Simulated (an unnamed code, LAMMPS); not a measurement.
# Charge trapping in amorphous 59Ga2O3-41P2O5 (mol %) (192 atoms), part 2 of 4

Aim: add and remove one electron in amorphous 59Ga2O3-41P2O5 (mol %) (192 atoms), with atoms held and relaxed, and read trapping energy and localisation.

unnamed code; Kohn-Sham DFT, r2SCAN, PAW (set soft_1), plane waves.

The cell: 39 Ga, 27 P and 126 O. The quench rate of 100 K/ps is many orders above laboratory rates. The network of bonds at the start is that of the classical potential that made the cell. Only the Γ point is sampled, in a cell whose shortest periodic width is 13 Å.

So far. Step 2 (Single point at the start): The r.m.s. force at the start is 1.0 eV/Å. Step 3 (Relaxation): The relaxation was stopped at its limit after 37 steps, 17.5 eV below its start, with a largest force component of 0.094 eV/Å.

**4. Single point at the relaxed geometry**

The electronic structure is read at the final geometry, in a run of its own.

input.yaml reads:

```yaml
crystal:
  lattice:
    - [13.26072, 0.0, 0.0]
    - [0.0, 13.26072, 0.0]
    - [0.0, 0.0, 13.26072]
  atoms:
    - { symbol: Ga, position: [0.78866, 0.19641, 0.42389] }
    - { symbol: Ga, position: [0.14959, 0.04131, 0.07126] }
    - { symbol: Ga, position: [0.85045, 0.81098, 0.91799] }
    - { symbol: Ga, position: [0.68355, 0.80914, 0.72699] }
    - { symbol: Ga, position: [0.23401, 0.81514, 0.61551] }
    - { symbol: Ga, position: [0.15325, 0.73149, 0.39589] }
    [... 180 atom lines left out ...]
    - { symbol: O, position: [0.01533, 0.86585, 0.67031] }
    - { symbol: O, position: [0.73007, 0.32293, 0.10872] }
    - { symbol: O, position: [0.03344, 0.79101, 0.10502] }
    - { symbol: O, position: [0.90755, 0.70767, 0.99855] }
    - { symbol: O, position: [0.66686, 0.20533, 0.49805] }
    - { symbol: O, position: [0.0293, 0.27236, 0.28023] }
kpoints:
  mp_grid: { grid: [1, 1, 1] }
hamiltonian:
  xc: r2scan
  pseudopotentials: { kind: paw, paw: { folder: soft_1 } }
scf:
  occupations: { method: fixed }
output:
  forces: true
  stress: true
  populations: intrinsic
  dos:
    method: { smearing: { sigma: 0.15 } }
    de: 0.1
    projected: { site_lists: { Ga: [Ga], O: [O], P: [P] } }
  eigenvalues: true
  write_density: true
  write_potential: true
  volumetric_format: npy
```

Run with:

```bash
dft run input.yaml --threads 16 --pin off --max-ram 31232MiB --backend cpu --events-out ev --progress --plain --runs-dir out
```

Numbers of over 12 decimals in the logs are rounded to 6 here.

What it wrote:

```text
[...]
Crystal: 192 atoms, lattice volume = 2331.854 Å³
Basis set: ecut = 500 eV, 59085 PW (Γ), exchange–correlation on 400×400×400 points (64 copies of the dense FFT grid, shifted against one another)
Bands: 891, of which v1, the nominal top of the filled ones, is band 699 counted from 1 (698 counted from 0)
Symmetry: 1 space group operations
[...]
k-points: 1
[...]
SCF iter   1: F=—  HF=-240114.053227 eV  |F-HF|=—  |Δ(HF+E_count)|=         —  Δρ=1.30e-1  dr2=2.79e2  dr2_τ=2.62e1  ethr=3.10e-3  ⟨swp⟩=5.0  Hψ=4066  notcnv=0  defer=190
[...]
SCF iter  13: F=-240041.309936 eV  HF=-240041.309936 eV  |F-HF|=9.42e-8  |Δ(HF+E_count)|=   1.83e-7  Δρ=1.63e-6  dr2=6.32e-8  dr2_τ=4.25e-9  ethr=7.15e-12  ⟨swp⟩=23.0  Hψ=9378  notcnv=0
SCF 1 converged in 13 iterations: F = -240041.309936 eV  dr2 = 6.32e-8
[...]
SCF converged after 13 iterations
Free energy (F): -240041.309936 eV
[...]
Internal energy: -240041.309936 eV  (E = F + TS)
E sigma→0 (E₀):  -240041.309936 eV
Fermi energy:    4.849359 eV
[...]
--- Forces (eV/Å), atoms counted from 1 ---
  atom   1  Ga    -0.01769455     0.00088674     0.03306398
  atom   2  Ga     0.01387877    -0.00844905    -0.01356102
  atom   3  Ga    -0.02605893    -0.02165280     0.03668008
  atom   4  Ga    -0.00357696    -0.00897172     0.01552285
  atom   5  Ga    -0.02475772     0.00986682     0.01471477
  atom   6  Ga     0.01309572    -0.00696916    -0.02812400
  atom   7  Ga     0.05628642    -0.06076723     0.00519799
  atom   8  Ga     0.02136430     0.00593046     0.00298041
  atom   9  Ga    -0.01539369    -0.01150628     0.01648943
  atom  10  Ga     0.00443234     0.01791985     0.01574632
  atom  11  Ga     0.00817628     0.00655902    -0.01177721
  atom  12  Ga    -0.00090689     0.01343024     0.01742250
  atom  13  Ga    -0.00521871     0.00802073     0.02471335
  atom  14  Ga     0.00264758     0.01062936    -0.00064223
[...]
atom 191  O     -0.00812787    -0.01083425     0.00044923
  atom 192  O     -0.01873797     0.00106255    -0.01448095
  max |Σ_I F_I| component: 3.34e-5 eV/Å
--- Stress (GPa, compression-positive) ---
       -0.291767       0.379648      -0.393534
        0.379645      -1.021372      -1.145116
       -0.393528      -1.145119      -0.926981
  P = ⅓ Tr σ = -0.7467 GPa (-7.467 kbar)
--- Band table (eV) ---
[...]
--- intrinsic populations: 192 sites ---
  site symbol       q [e]
     0     Ga     11.8682
     1     Ga     11.8062
     2     Ga     11.8105
[...]
191      O      6.8337
  spilling = 0.000000 (of n_electrons = 1398.000000)
```

Run time: 1.7 min. Hardware: 16 threads of Arm Neoverse V1, shared host; peak memory 8.8 GiB.

Read from the output:

* free energy: -240041.3099 eV
* free energy per atom: -1250.2152 eV/atom
* SCF cycles: 13
* pressure: -0.7467 GPa
* r.m.s. force component: 0.01726 eV/Å
* longest force: 0.1031 eV/Å
* Fermi energy: 4.849 eV
* gap (highest filled to lowest empty level): 3.097 eV

Intrinsic-atomic-orbital charges by element and coordination:

| element | coordination | atoms | mean charge (e) | spread | least | most |
| --- | --- | --- | --- | --- | --- | --- |
| Ga | all | 39 | 1.18 | 0.0322 | 1.10 | 1.24 |
| Ga | 4 | 21 | 1.19 | 0.0294 | 1.13 | 1.24 |
| Ga | 5 | 16 | 1.16 | 0.0315 | 1.10 | 1.22 |
| Ga | 6 | 2 | 1.17 | 0.0166 | 1.15 | 1.18 |
| O | all | 126 | -0.828 | 0.0307 | -0.879 | -0.741 |
| O | 2 | 96 | -0.843 | 0.0123 | -0.879 | -0.817 |
| O | 3 | 27 | -0.784 | 0.0222 | -0.838 | -0.753 |
| O | 4 | 3 | -0.753 | 0.0087 | -0.759 | -0.741 |
| P | all | 27 | 2.16 | 0.0211 | 2.10 | 2.20 |
| P | 4 | 26 | 2.17 | 0.0177 | 2.12 | 2.20 |
| P | 5 | 1 | 2.10 | 0 | 2.10 | 2.10 |

States in the cell by windows of 1 eV, zero at the Fermi level; the larger projections on atomic orbitals stand beside the total:

| from (eV) | to (eV) | total | O p |
| --- | --- | --- | --- |
| -10 | -9 | 23.6 | 13.8 |
| -9 | -8 | 32.3 | 19.7 |
| -8 | -7 | 45.1 | 29.6 |
| -7 | -6 | 68.8 | 47.3 |
| -6 | -5 | 69.3 | 50.0 |
| -5 | -4 | 80.3 | 65.8 |
| -4 | -3 | 111.3 | 97.5 |
| -3 | -2 | 135.0 | 124.8 |
| -2 | -1 | 134.1 | 128.4 |
| -1 | 0 | 43.3 | 41.9 |
| 0 | 1 | 0.9 | 0.9 |
| 1 | 2 | 0.0 | 0.0 |
| 2 | 3 | 0.4 | 0.0 |
| 3 | 4 | 1.7 | 0.2 |
| 4 | 5 | 14.9 | 2.7 |

With fixed occupations the program's Fermi level is the highest filled level; weight inside the gap is the broadening of levels at its edges.

Between -25 and -10 eV lie 654 more states.

The levels nearest the highest filled one (over half full), pooled over k-points and spins:

| level less the highest filled one (eV) | occupation |
| --- | --- |
| -0.675 | 2 |
| -0.646 | 2 |
| -0.563 | 2 |
| -0.548 | 2 |
| -0.486 | 2 |
| 0 | 2 |
| 3.10 | 0 |
| 4.19 | 0 |
| 4.31 | 0 |
| 4.41 | 0 |
| 4.57 | 0 |
| 4.61 | 0 |

Valence density in the ab plane at fractional z = 0.274, with atoms of Ga and P and O within 0.2 Å of it. It is the smooth field of the valence electrons, not physical close to the nuclei.

Ten steps, logarithmic in the rise over the least value, from '0' (0 e/Å³) to '9' (29 e/Å³), each cell a mean:
```
0000000000001210122110013432135522321
2110000000013332111000001110001124553
2221100000124542100000110000000013443
1222332100123431000001221000000000111
0124664210001100000001221000000000000
0013564200000000110000100000000000000
0001221001121123442110000013321000000
0000000001221235664210000135542000000
0000000001121223443101111134431000000
0000000000133211110001222222210000000
0000000001245420000001111123210000000
0000000000244311221000000245531000000
0000000000011113885100000246641001221
1000000000000013885211100123320013442
1000000000000111222355421244210013332
2210000000000111101366532477311001111
5542000112100010001244321244211000012
6652001345310000001222223321000000013
4431001355310000012211346631000011112
2221001222100000011222235531001355432
2444213774111110000110011110001466532
3566425995224431000000000000001244311
1354212442134542100000001111136521000
0111000000012332111100013442269941100
```
Columns run along a (13.3 Å), rows up along b (13.3 Å). Atoms in or near the plane, at fractional coordinates: Ga at (0.82, 0.01), Ga at (0.46, 0.45), Ga at (0.21, 0.11), P at (0.41, 0.97), P at (0.34, 0.66), P at (0.55, 0.23), O at (0.13, 0.79), O at (0.45, 0.68), O at (0.74, 0.48), O at (0.57, 0.36), O at (0.89, 0.15), O at (0.07, 0.09), O at (0.03, 0.27).

Electrostatic potential energy in the ab plane at fractional z = 0.274, with atoms of Ga and P and O within 0.2 Å of it. With pseudopotentials it is smooth inside the atoms' cores, unlike the true potential.

Ten even steps from '0' (-36 eV) to '9' (12 eV), each cell a mean:
```
9999999999997200037899997558778877779
7778999999997421268999899999887785226
6767899999973247889999999999999997556
6767778998986579999999889999999999987
8884004888999999999999889999999999998
9996215899988899999888999999999999999
9999889999864577557777899997789999999
9999999998500022004878899972148999999
9999999998500025447999998752269999999
9999999999854578999999887400268999999
9999999999832588888999998521478999999
9999999999854687776789999840269999999
9999999999999877998689999830159998889
9999999999999878998688999875689985358
8899999999999987777632587787678997568
7789999999999999888500276899878999988
2248999998999999998633687788779999987
0027999743699999985100366678899999985
3469999622599999985000220159999999875
0378987766899999997534653379999732430
0235877998789999999988999999999400231
6201568999675479999999999999887755776
9644777787773247789999999998778877899
9999998888987410158999997457799987899
```
Columns run along a (13.3 Å; values clipped at the 3rd and 97th percentile), rows up along b (13.3 Å). Atoms in or near the plane, at fractional coordinates: Ga at (0.82, 0.01), Ga at (0.46, 0.45), Ga at (0.21, 0.11), P at (0.41, 0.97), P at (0.34, 0.66), P at (0.55, 0.23), O at (0.13, 0.79), O at (0.45, 0.68), O at (0.74, 0.48), O at (0.57, 0.36), O at (0.89, 0.15), O at (0.07, 0.09), O at (0.03, 0.27).

The highest filled and lowest empty levels differ by 3.10 eV (at Γ alone); a semilocal functional tends to put such gaps too low. In a disordered cell it changes from sample to sample, and tail or defect levels can set it. Mean intrinsic-atomic-orbital charges: Ga +1.18, O -0.83, P +2.16 e.

**5. An extra electron, atoms held**

The electron count changes by one with the atoms held: a vertical process, on a uniform background, with spin and a narrow Fermi–Dirac smearing. Its energy against the neutral cell hangs on the program's zero of potential.

input.yaml reads:

```yaml
crystal:
  lattice:
    - [13.26072, 0.0, 0.0]
    - [0.0, 13.26072, 0.0]
    - [0.0, 0.0, 13.26072]
  atoms:
    [... the 192 atom lines of step 4 ...]
total_charge: -1
kpoints:
  mp_grid: { grid: [1, 1, 1] }
hamiltonian:
  xc: r2scan
  pseudopotentials: { kind: paw, paw: { folder: soft_1 } }
scf:
  occupations: { method: fermi_dirac, width: 0.01 }
  lower_state_search: "off"
output:
  forces: true
  stress: true
  populations: intrinsic
  dos:
    method: { smearing: { sigma: 0.08 } }
    de: 0.1
    projected: { site_lists: { Ga: [Ga], O: [O], P: [P] } }
  eigenvalues: true
  write_density: true
  write_potential: true
  volumetric_format: npy
magnetization:
  spin_polarized: true
  initial_magnetization: 1
```

What it wrote:

```text
[...]
Crystal: 192 atoms, lattice volume = 2331.854 Å³
Basis set: ecut = 500 eV, 59085 PW (Γ), exchange–correlation on 400×400×400 points (64 copies of the dense FFT grid, shifted against one another)
Bands: 892, of which v1, the nominal top of the filled ones, is band 700 counted from 1 (699 counted from 0)
Symmetry: 1 space group operations
[...]
k-points: 1
[...]
Starting moments: Σ|m| = 1 μB on 192 of 192 sites
[...]
SCF iter   1: F=-239936.517629 eV  HF=-240102.894274 eV  |F-HF|=1.66e2  |Δ(HF+E_count)|=         —  Δρ=6.46e-2 (↑6.38e-2 ↓6.46e-2)  dr2=2.74e2  dr2_τ=6.52e0  dr2_m=1.63e-2  M=1.000 μB ∫|m|=1.089 μB  β_m=1.00  ethr=3.10e-3  ⟨swp⟩=6.0  Hψ=7752  notcnv=0  defer=182
[...]
spin=Collinear: Resta preconditioning applied to the charge; magnetization (m = ρ↑ − ρ↓) channel mixes plain (no charge-response kernel on spin).
SCF iter   2: F=-240007.375441 eV  HF=-240052.535840 eV  |F-HF|=4.52e1  |Δ(HF+E_count)|=         —  Δρ=3.91e-2 (↑3.90e-2 ↓3.91e-2)  dr2=9.65e1  dr2_τ=6.72e-1  dr2_m=5.57e-4  M=0.956 μB ∫|m|=1.121 μB  β_m=0.30  ethr=3.10e-3  ⟨swp⟩=2.5  Hψ=3417  notcnv=0  defer=374
[...]
SCF iter   8: F=-240033.349181 eV  HF=-240033.345942 eV  |F-HF|=3.24e-3  |Δ(HF+E_count)|=   1.92e-3  Δρ=2.36e-4 (↑2.36e-4 ↓2.06e-4)  dr2=3.01e-3  dr2_τ=6.08e-5  dr2_m=2.43e-4  M=0.787 μB ∫|m|=0.949 μB  β_m=1.20  ethr=1.12e-6  ⟨swp⟩=2.5  Hψ=2804  notcnv=0  defer=374
[...]
spin-set hold released at iteration 8 (site moments contracting): the magnetisation degrees of freedom join the quasi-Newton model from the next iteration; the mixer history was flushed
SCF iter   9: F=-240033.349946 eV  HF=-240033.347689 eV  |F-HF|=2.26e-3  |Δ(HF+E_count)|=   1.75e-3  Δρ=1.30e-4 (↑1.30e-4 ↓1.25e-4)  dr2=1.46e-3  dr2_τ=1.91e-5  dr2_m=1.40e-5  M=0.759 μB ∫|m|=0.916 μB  β_m=1.20  ethr=2.15e-7  ⟨swp⟩=2.0  Hψ=2593  notcnv=0  defer=374  κ⁻¹=1.0e0(r=1)
SCF iter  10: F=-240033.350346 eV  HF=-240033.349288 eV  |F-HF|=1.06e-3  |Δ(HF+E_count)|=   1.60e-3  Δρ=7.53e-5 (↑7.53e-5 ↓7.46e-5)  dr2=5.54e-4  dr2_τ=4.79e-6  dr2_m=5.61e-6  M=0.733 μB ∫|m|=0.881 μB  β_m=1.20  ethr=1.04e-7  ⟨swp⟩=2.0  Hψ=2567  notcnv=0  defer=374  κ⁻¹=2.0e-1(r=2)
[...]
SCF iter  19: F=-240033.345733 eV  HF=-240033.345733 eV  |F-HF|=2.71e-8  |Δ(HF+E_count)|=   8.15e-8  Δρ=4.91e-7 (↑3.76e-7 ↓4.91e-7)  dr2=6.28e-9  dr2_τ=1.29e-10  dr2_m=2.76e-9  M=0.739 μB ∫|m|=0.889 μB  β_m=1.20  ethr=1.01e-12  ⟨swp⟩=6.5  Hψ=10618  notcnv=0  κ⁻¹=1.7e-5(r=8)
SCF iter  20: F=-240033.345733 eV  HF=-240033.345733 eV  |F-HF|=1.02e-9  |Δ(HF+E_count)|=   4.54e-8  Δρ=2.60e-7 (↑2.12e-7 ↓2.60e-7)  dr2=2.39e-9  dr2_τ=3.28e-11  dr2_m=5.22e-10  M=0.740 μB ∫|m|=0.890 μB  ethr=1.00e-12  ⟨swp⟩=7.0  Hψ=11616  notcnv=0
SCF 1 converged in 20 iterations: F = -240033.345733 eV  dr2 = 2.39e-9
[...]
this state was not tested for a lower state beside it, because the mixer in use, unlike msr1, does not test its closes by its own steps (another_mixer; see scf.mixing.algorithm and scf.lower_state_search)
SCF converged after 20 iterations
Magnetization: 0.7396 μB (699.8698 up, 699.1302 down)
Absolute magnetization: 0.8213 μB (∫|ρ↑−ρ↓|, with the PAW one-centre terms)
[...]
Per-site moments (μB) at R_I (Å): [(0.00227299, 0.761513), (0.000632175, 0.741853), (0.00189959, 0.751026), (0.00248157, 0.767438), (0.00439985, 0.744090), [...]
Free energy (F): -240033.345733 eV
[...]
Internal energy: -240033.337998 eV  (E = F + TS)
E sigma→0 (E₀):  -240033.341865 eV
Entropy (-TS):   -0.007735 eV (-0.040 meV/atom)
Fermi energy:    8.007386 eV
[...]
Σ components = -240033.345733   (vs F -240033.345733, Δ=0.00e0)
--- Forces (eV/Å), atoms counted from 1 ---
  atom   1  Ga    -0.04826831    -0.09589248     0.09128188
  atom   2  Ga     0.01106831    -0.06443211     0.01634198
  atom   3  Ga    -0.03437373     0.00600651    -0.03312228
  atom   4  Ga     0.03286417     0.11314790    -0.05263190
[...]
atom 192  O      0.01377188     0.08819330    -0.06783160
  max |Σ_I F_I| component: 6.73e-5 eV/Å
--- Stress (GPa, compression-positive) ---
        0.138891       0.358667      -0.402120
        0.358664      -0.458044      -1.101541
       -0.402115      -1.101544      -0.418013
  P = ⅓ Tr σ = -0.2457 GPa (-2.457 kbar)
--- Band table (eV) ---
[...]
--- intrinsic populations: 192 sites ---
  site symbol       q [e]    m [muB]
     0     Ga     11.8832     0.0118
     1     Ga     11.8156     0.0051
     2     Ga     11.8268     0.0115
[...]
191      O      6.8353     0.0006
  spilling = -0.000000 (of n_electrons = 1399.000000)
```

The job ended after 5.2 min (16 threads; peak memory 14 GiB; 78 min of CPU time).

The program notes that the stability of the SCF solution was not settled.

An extra electron, atoms held: the energy stands 7.96 eV above that of the reference, with a moment of 0.74 μB.

The levels nearest the highest filled one (over half full), pooled over k-points and spins:

| level less the highest filled one (eV) | occupation |
| --- | --- |
| -3.56 | 1 |
| -3.15 | 1 |
| -3.15 | 1 |
| 0 | 0.87 |
| 0.038 | 0.13 |
| 1.11 | 0 |
| 1.16 | 0 |
| 1.21 | 0 |

Spin density in the ab plane at fractional z = 0.274, with atoms of Ga and P and O within 0.2 Å of it.

Values in units of 1e-3 e/Å³, 13 rows by 16 columns, each cell a mean:
```
 0.9  0.7  0.1  0.2  0.1  0.1  0.6  1.4  0.0  0.0  0.0  0.2  1.1  1.3  0.2  0.1
 2.3  0.9  0.1  0.3  0.1  0.5  0.1  0.5  0.1  0.0  0.0  0.2  0.4  0.4  0.1  0.3
 1.0  1.3  1.3  0.2  0.2  0.0  0.0  0.1  0.1  0.0  0.0  0.2  0.2  0.2  0.3  0.8
 0.2  0.1  0.0  0.1  0.0  0.1  0.1  0.2  0.2  0.3  0.1  0.1  0.1  0.1  0.2  0.3
 0.2  0.2  0.3  0.2  0.2  0.2  0.2  0.8  0.0  0.1  0.0  0.1  0.0  0.1  0.1  0.1
 0.1  0.2  0.3  0.2  0.1  0.0  0.3  0.6  0.3  0.0  0.1  0.4  0.5  0.2  0.1  0.1
 0.1  0.1  0.2  0.2  0.0  0.0  0.9  0.8  1.5  0.3  0.1  0.4  1.5  0.0  0.1  0.1
 0.0  0.1  0.1  0.1  0.1  0.1  0.4 -0.6  0.5  0.2  0.3  0.6  0.5  0.1  0.5  0.4
 0.0  0.1  0.1  0.1  0.1  0.0  0.0  0.1  0.2  0.6  0.4  0.5  1.2  0.3  0.0  0.0
 1.3  0.0  0.0  0.0  0.0  0.1  0.1  0.3  0.7  0.0  0.9  0.5  0.5  0.2  0.1  0.1
 0.1  0.0  0.1  0.1  0.1  0.1  0.1  0.1  0.3  0.2  0.8  0.3  0.2  0.3  0.7  0.3
 0.2  1.0  0.3 -0.7  0.3  0.2  0.0  0.1  0.1  0.1  0.1  0.1  0.4  0.7  2.1  0.1
 0.1  0.2  0.3  0.7  0.2  0.1  0.3  0.6  0.0  0.1  0.0  0.2  0.6 -1.8  0.9  0.2
```
Columns run along a (13.3 Å), rows up along b (13.3 Å). Atoms in or near the plane, at fractional coordinates: Ga at (0.82, 0.01), Ga at (0.46, 0.45), Ga at (0.21, 0.11), P at (0.41, 0.97), P at (0.34, 0.66), P at (0.55, 0.23), O at (0.13, 0.79), O at (0.45, 0.68), O at (0.74, 0.48), O at (0.57, 0.36), O at (0.89, 0.15), O at (0.07, 0.09), O at (0.03, 0.27).

(Part 2 of 4 ends here.)

[Logs are printed without paths, hosts, clocks, repeated set-up lines and the standing remarks that a program may print on its own settings, such as how far it seeks lower states.]

[Hosts, paths, dates, database ids (printed as entryN), source tags and the programs' standing remarks are cut or masked in the printed files.]
